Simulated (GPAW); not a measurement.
Planning a run of GPAW 26.7.0 on NaCl (honeycomb monolayer). The input:

```python
import json
import numpy as np
from gpaw.mpi import world
from gpaw.response.g0w0 import G0W0

gw = G0W0('full.gpw',
    filename='gw',
    kpts=[0, 4],
    bands=(5, 9),
    ecut=80.0,
    truncation='2D',
    integrate_gamma='sphere',
    q0_correction=True,
    frequencies={'type': 'nonlinear', 'domega0': 0.15, 'omega2': 15.0},
    eta=0.1,
    nblocksmax=True,
    ecut_extrapolation=True)
gw.calculate()
res = {mode: {k: v for k, v in r.items() if k != 'sigma_eskwn'}
       for mode, r in gw.all_results.items()}

if world.rank == 0:
    with open('result.json', 'w') as f:
        json.dump(res, f, default=lambda x: x.tolist())
```

```sh
mpirun -n 4 gpaw python run.py
```

The stored states that it reads are on a 6×6×1 mesh. The cell holds 2 atoms: 1 Na and 1 Cl. Its edges and angles: a = 4.414 Å, b = 4.414 Å, c = 11.400 Å, α = 90.0°, β = 90.0°, γ = 120.0°. Vacuum lies along c.

Question: Estimate wall time and host memory on 4 MPI ranks of Arm Neoverse V2, shared host.

It took 4.2 min; on shared hardware allow 2.1 min to 8.4 min. Peak host memory was 3.0 GiB.

The screening grows as filled bands × empty bands × pairs of k points, times the square of the screening basis for the matrix.

[Paths, hosts, dates, memory and timing lines, banners, echoed tables and standing remarks are left out of the program output.]

[Logs are printed without paths, hosts, clocks, repeated set-up lines and the standing remarks that a program may print on its own settings, such as how far it seeks lower states.]

[Runs of the session that timed out or met a known fault of the program may be left out.]

[Hosts, paths, dates, database ids (printed as entryN), source tags and the programs' standing remarks are cut or masked in the printed files.]
